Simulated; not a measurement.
# Quasiparticle gap of BeS (honeycomb bilayer)

How far does one-shot GW move the PBEsol gap of BeS (honeycomb bilayer)?

Calculated with an electronic-structure code; PBEsol, then G0W0 on it, plane waves, PAW.

Report form: the programs' logs are mostly left out.

## (1) The starting structure

The cell holds 4 atoms: 2 Be and 2 S. Its edges and angles: a = 3.425 Å, b = 3.425 Å, c = 31.100 Å, α = 90.0°, β = 90.0°, γ = 120.0°. Regions: layer 1 (BeS-hc), 2 atoms (1 Be and 1 S); layer 2 (BeS-hc), 2 atoms (1 Be and 1 S). Vacuum lies along c.

The structure was relaxed with PBEsol-D3(BJ). The runs that relaxed it are not among those shown. The default PAW set here is soft_2. Its files were made with PBE. The Coulomb interaction is cut off across the vacuum.

## (2) Bands along the symmetry lines

Levels along a band path and on the mesh show where this functional puts the band edges.

This step: DFT, PBEsol, plane waves, PAW.

input.yaml

```yaml
crystal:
  lattice:
    - [3.4248334337, 0.0, 0.0]
    - [-1.7124167168, 2.9659927573, 0.0]
    - [0.0, 0.0, 31.1]
  atoms:
    - { symbol: Be, position: [0.3333333333, 0.6666666667, 0.436898419] }
    - { symbol: S, position: [0.6666666667, 0.3333333333, 0.4366749205] }
    - { symbol: Be, position: [0.3333333333, 0.6666666667, 0.563101581] }
    - { symbol: S, position: [0.6666666667, 0.3333333333, 0.5633250795] }
  periodic: [true, true, false]
kpoints:
  mp_grid: { grid: [6, 6, 1] }
  band_path:
    path:
      - [0, 0, 0]
      - [0.5, 0, 0]
      - [0.3333333333333, 0.3333333333333, 0]
      - [0, 0, 0]
    npoints: 10
hamiltonian:
  xc: pbesol
scf:
  occupations: { method: fermi_dirac, width: 0.02 }
  n_extra_bands: 5
output:
  eigenvalues: true
  write_density: true
  write_potential: true
  elf: true
  volumetric_format: npy
```

On the command line:

```
$ dft run input.yaml --threads 4 --pin off --max-ram 17510MiB --backend cpu --events-out ev --progress --plain --runs-dir out
```

Run time: 3 s. Hardware: 4 threads of Arm Neoverse V1, shared host; peak memory 0.46 GiB.

This step gave:

| Quantity | Value |
| --- | --- |
| filled bands | 8 |
| gap | 3.510 eV |
| valence top at | K |
| conduction bottom at | M |
| least direct gap | 3.687 eV |
| cell height | 31.1 Å |
| thickness between outer atoms | 3.939 Å |
| ionisation potential (top face) | 6.206 eV |
| electron affinity (top face) | 2.697 eV |

Over mesh and path the gap is 3.510 eV, from k = (0.333, 0.333, 0.000) to k = (0.500, 0.000, 0.000). The least direct gap found is 3.687 eV, at k = (0.333, 0.333, 0.000). The program's warnings for this run: xc potential rough in thin density.

Electronic bands along the path, in eV, zero at the top of the highest nominally filled band; v1 is the highest filled band, c1 the lowest empty one:

| point | v4 | v3 | v2 | v1 | c1 | c2 | c3 | c4 |
| --- | --- | --- | --- | --- | --- | --- | --- | --- |
| Γ | -0.83 | -0.83 | -0.79 | -0.79 | 4.57 | 5.50 | 6.22 | 6.22 |
| halfway | -2.12 | -1.68 | -1.63 | -1.32 | 5.17 | 5.57 | 5.89 | 6.34 |
| M | -2.29 | -2.24 | -0.93 | -0.29 | 3.51 | 4.68 | 4.99 | 5.31 |
| halfway | -3.09 | -3.00 | -0.78 | -0.16 | 3.62 | 4.77 | 6.45 | 6.77 |
| K | -4.09 | -3.95 | -0.59 | 0.00 | 3.69 | 4.79 | 7.01 | 8.39 |
| halfway | -2.21 | -2.14 | -1.89 | -1.11 | 5.45 | 6.16 | 6.20 | 6.61 |
| Γ | -0.83 | -0.83 | -0.79 | -0.79 | 4.57 | 5.50 | 6.22 | 6.22 |

ELF in the ca plane at fractional y = 0.333, with atoms of S within 0.2 Å of it. It is the smooth field of the valence electrons, not physical close to the nuclei.

Ten even steps from '0' (0.00) to '9' (0.86), each cell a mean:
```
00000000000000001368999997301589999975210000
00000000000000013589986898401799769997420000
00000000000000014689930599502798206997521000
00000000000000013689952799501799427997521000
00000000000000002579999998301699999986310000
00000000000000000247899985200378999863100000
00000000000000000012455532000124554320000000
00000000000000000001233221000012332210000000
00000000000000000124678763100256887532000000
```
Columns run along c (16.0 Å, from fractional 0.18 to 0.69 of the cell), rows up along a (3.4 Å). Atoms in or near the plane, at fractional coordinates: S at (0.44, 0.67), S at (0.56, 0.67).

Electrostatic potential energy in the ca plane at fractional y = 0.333, with atoms of S within 0.2 Å of it. With pseudopotentials it is smooth inside the atoms' cores, unlike the true potential.

Ten even steps from '0' (-41 eV) to '9' (0 eV), each cell a mean:
```
99999999999999999999865689999997557899999999
99999999999999999998400169999984002699999999
99999999999999999997202048999971010599999999
99999999999999999998300048999972000599999999
99999999999999999999621479999986214899999999
99999999999999999999877899999998778999999999
99999999999999999999988899999999888999999999
99999999999999999999988899999998888999999999
99999999999999999999988899999998888999999999
```
Columns run along c (16.0 Å, from fractional 0.18 to 0.69 of the cell; values clipped at the 3rd and 97th percentile), rows up along a (3.4 Å). Atoms in or near the plane, at fractional coordinates: S at (0.44, 0.67), S at (0.56, 0.67).

## (3) The quasiparticle correction

G0W0 replaces the xc potential by a self-energy built once from the orbitals of the start. Levels are corrected in the window of bands that the input names, at points of the mesh.

This step: G0W0 on PBEsol, plane waves, PAW.

input.yaml, the sections that differ from step 2:

```yaml
kpoints:
  mp_grid: { grid: [6, 6, 1] }
scf:
  occupations: { method: fixed }
  convergence: { dr2_threshold: 1.0e-10 }
gw:
  n_empty_bands: 465
  ecut_chi: 75.0
  qp_bands: [v2, c2]
  qp_kpoints: band_edges
  screening: { model: contour_deformation }
# crystal, hamiltonian: as in step 2
# output: removed
```

Wall time 3.8 min (4 threads); peak memory 4.4 GiB.

Numbers from this step:

```
bands summed                                    : 473
plane waves in the screening matrix             : 505
q-points in the mesh                            : 36
G0W0 gap over the corrected points              : 5.672 eV
k of the valence top                            : 0.3333, 0.3333, 0
k of the conduction bottom                      : 0, -0.5, 0
starting gap on the mesh                        : 3.510 eV
Z at the valence top                            : 0.7762
Z at the conduction bottom                      : 0.8159
least direct G0W0 gap over the corrected points : 5.888 eV
```

Over 5 of 7 irreducible mesh points the G0W0 gap is 5.672 eV, from k = (0.333, 0.333, 0.000) to k = (0.000, -0.500, 0.000). The PBEsol gap of this run on the mesh is 3.510 eV. The two states that bound the G0W0 gap lie that far apart at the start, so the correction of the gap is 5.672 − 3.510 = +2.162 eV. The program's warnings for this run: eigensolver not converged.

Labels follow the order of the start: v1 is the top filled band, c1 the lowest empty one; levels that stay degenerate share a row, the window can cut a multiplet, doubted levels are not marked in this list, bands outside the window were not corrected, and the list may be a part of the corrected levels. The levels before and after the correction (eV, zero at the valence-band top of each column):

|  | conduction bottom | valence top |
| --- | --- | --- |
| Kohn-Sham | 3.51 | 0.00 |
| G0W0 | 5.67 | 0.00 |

|  | level | occupation | energy (eV) |
| --- | --- | --- | --- |
| Kohn-Sham | (0 -0.5 0) v2 | 2 | -0.928 |
| Kohn-Sham | (0 -0.5 0) v1 | 2 | -0.290 |
| Kohn-Sham | (0 -0.5 0) c1 | 0 | 3.510 |
| Kohn-Sham | (0 -0.5 0) c2 | 0 | 4.680 |
| Kohn-Sham | (0.333 0.333 0) v2 | 2 | -0.585 |
| Kohn-Sham | (0.333 0.333 0) v1 | 2 | 0.000 |
| Kohn-Sham | (0.333 0.333 0) c1 | 0 | 3.686 |
| Kohn-Sham | (0.333 0.333 0) c2 | 0 | 4.787 |
| G0W0 | (0 -0.5 0) v2 | 2 | -1.038 |
| G0W0 | (0 -0.5 0) v1 | 2 | -0.320 |
| G0W0 | (0 -0.5 0) c1 | 0 | 5.672 |
| G0W0 | (0 -0.5 0) c2 | 0 | 6.985 |
| G0W0 | (0.333 0.333 0) v2 | 2 | -0.665 |
| G0W0 | (0.333 0.333 0) v1 | 2 | 0.000 |
| G0W0 | (0.333 0.333 0) c1 | 0 | 5.888 |
| G0W0 | (0.333 0.333 0) c2 | 0 | 7.109 |

The parts of the quasiparticle energy for the two states that bound the G0W0 gap, in eV on the run's own scale (QP = start + Σx + Σc − Vxc, with Σc at the quasiparticle energy):

| edge | k | band | start | Σx | Σc | Vxc | Z | QP |
| --- | --- | --- | --- | --- | --- | --- | --- | --- |
| valence top | (0.333, 0.333, 0.000) | 8 | −6.207 | −17.664 | 1.842 | −14.590 | 0.776 | −7.439 |
| conduction bottom | (0.000, -0.500, 0.000) | 9 | −2.697 | −4.113 | −3.222 | −8.265 | 0.816 | −1.767 |

## (4) Spin-orbit coupling

This run has two-component orbitals with spin-orbit coupling.

This step: DFT, PBEsol with spin-orbit coupling, plane waves, PAW.

input.yaml, the sections that differ from step 3:

```yaml
kpoints:
  mp_grid: { grid: [6, 6, 1] }
  band_path:
    path: [[0.0, 0.0, 0.0], [0.5, 0.0, 0.0], [0.3333333333, 0.3333333333, 0.0]]
    npoints: 1
scf:
  occupations: { method: fixed }
  n_extra_bands: 10
magnetization:
  noncollinear: true
  spin_orbit: true
output:
  eigenvalues: true
  write_density: true
  write_potential: true
  elf: true
  volumetric_format: npy
# crystal, hamiltonian: as in step 3
# gw: removed
```

Wall time 11 s (4 threads); peak memory 1 GiB.

Numbers from this step:

| Property | Result |
| --- | --- |
| gap | 3.510 eV |
| valence top at | K |
| conduction bottom at | M |
| least direct gap | 3.686 eV |
| cell height | 31.1 Å |
| thickness between outer atoms | 3.939 Å |
| ionisation potential (top face) | 6.206 eV |
| electron affinity (top face) | 2.697 eV |

Over mesh and listed points the gap is 3.510 eV, from k = (0.333, 0.333, 0.000) to k = (0.500, 0.000, 0.000). The least direct gap found is 3.686 eV, at k = (0.333, 0.333, 0.000). PBEsol+SOC against PBEsol: 3.510 − 3.510 = +0.000 eV, with the same mesh, set of files (read in its fully relativistic form for the spin-orbit run) and cutoff, and both edges at the same k points. The spin-orbit run sees mesh and listed points alone, so its gap is an upper bound: the coupling can move an edge off these points, the more so as this crystal has no centre of inversion, and the change over the zone, its sign included where it is small, is not known. The program's warnings for this run: xc potential rough in thin density.

## (5) The runs together

Each gap is the least one over the points named; times are wall times on shared hosts, not benchmarks. A G0W0 time includes the run's own self-consistent start. Runs with listed points see these and the mesh alone, so an edge that moves elsewhere is missed. Rows marked * are further runs, not shown as steps, whose inputs differ from the G0W0 step on the same start in the columns given; solver thresholds can differ too. Symmetry makes (0.500, 0.000, 0.000) and (0.000, -0.500, 0.000) one point.

| level | mesh | files, cutoff | bands summed, screening | points | gap (eV) | valence top | conduction bottom | least direct gap (eV) | time |
| --- | --- | --- | --- | --- | --- | --- | --- | --- | --- |
| PBEsol | 6×6×1 | soft_2 PAW, 420 eV | - | mesh and path | 3.510 | (0.333, 0.333, 0.000) | (0.500, 0.000, 0.000) | 3.687 | 3 s |
| PBEsol+SOC | 6×6×1 | soft_2 PAW, 420 eV | - | mesh and listed points | 3.510 | (0.333, 0.333, 0.000) | (0.500, 0.000, 0.000) | 3.686 | 11 s |
| G0W0@PBEsol* | 6×6×1 | soft_2 PAW, 420 eV | 196, 41 eV | 5 of 7 irreducible mesh points | 5.546 | (0.333, 0.333, 0.000) | (0.000, -0.500, 0.000) | 5.768 | 39 s |
| G0W0@PBEsol | 6×6×1 | soft_2 PAW, 420 eV | 473, 75 eV | 5 of 7 irreducible mesh points | 5.672 | (0.333, 0.333, 0.000) | (0.000, -0.500, 0.000) | 5.888 | 3.8 min |

## (6) What came out

```json
{"PBEsol gap over mesh and path": "3.510 eV, from k = (0.333, 0.333, 0.000) to k = (0.500, 0.000, 0.000)", "G0W0@PBEsol gap over 5 of 7 irreducible mesh points": "5.672 eV, from k = (0.333, 0.333, 0.000) to k = (0.000, -0.500, 0.000)", "PBEsol+SOC gap over mesh and listed points": "3.510 eV", "GW settings": "6×6×1 mesh, 465 empty bands, screening to 75 eV", "known limits": "finite bands, screening cutoff and k mesh; no spin-orbit coupling in G0W0"}
```

What this shows: Over 5 of 7 irreducible mesh points the G0W0 gap is 5.672 eV, from k = (0.333, 0.333, 0.000) to k = (0.000, -0.500, 0.000). The PBEsol gap of this run on the mesh is 3.510 eV. The two states that bound the G0W0 gap lie that far apart at the start, so the correction of the gap is 5.672 − 3.510 = +2.162 eV. The valence state moves by −7.439 − (−6.207) = −1.232 eV and the conduction state by −1.767 − (−2.697) = +0.930 eV, on the run's own scale; with 196 bands the edge states move by −0.974 and +1.062 eV, so the split between the edges depends on the bands and cutoff. Both edges that PBEsol shows over mesh and path lie at k points where levels were corrected. Levels at other points were not corrected, so a lower G0W0 gap elsewhere in the zone is not ruled out. From 196 bands and 41 eV to 473 bands and 75 eV the gap moves by 5.672 − 5.546 = +0.126 eV; bands and screening cutoff rise together, so their parts are not told apart. Two runs can't test a law of convergence, so the limit is not known. PBEsol+SOC against PBEsol: 3.510 − 3.510 = +0.000 eV, with the same mesh, set of files (read in its fully relativistic form for the spin-orbit run) and cutoff, and both edges at the same k points. The spin-orbit run sees mesh and listed points alone, so its gap is an upper bound: the coupling can move an edge off these points, the more so as this crystal has no centre of inversion, and the change over the zone, its sign included where it is small, is not known. What spin-orbit coupling does to the G0W0 levels was not computed, so no sum with the G0W0 gap is formed. For the G0W0 step: the program's warnings for this run: eigensolver not converged. The G0W0 runs are scalar-relativistic. No pair of G0W0 runs that differ in the mesh alone is shown (6×6×1 is a supercell whose nearest images lie 21 Å apart), so the error from the mesh is not known here. G0W0 is shown with one set of atomic data (soft_2 PAW), so the error from the files is not known here.

[Paths, hosts, dates, memory and timing lines, banners, echoed tables and standing remarks are left out of the program output.]

[Logs are printed without paths, hosts, clocks, repeated set-up lines and the standing remarks that a program may print on its own settings, such as how far it seeks lower states.]

[Runs of the session that timed out or met a known fault of the program may be left out.]

[Cells called generated may have been cut or substituted from an entry of the Crystallography Open Database or the Materials Project.]

[Hosts, paths, dates, database ids (printed as entryN), source tags and the programs' standing remarks are cut or masked in the printed files.]
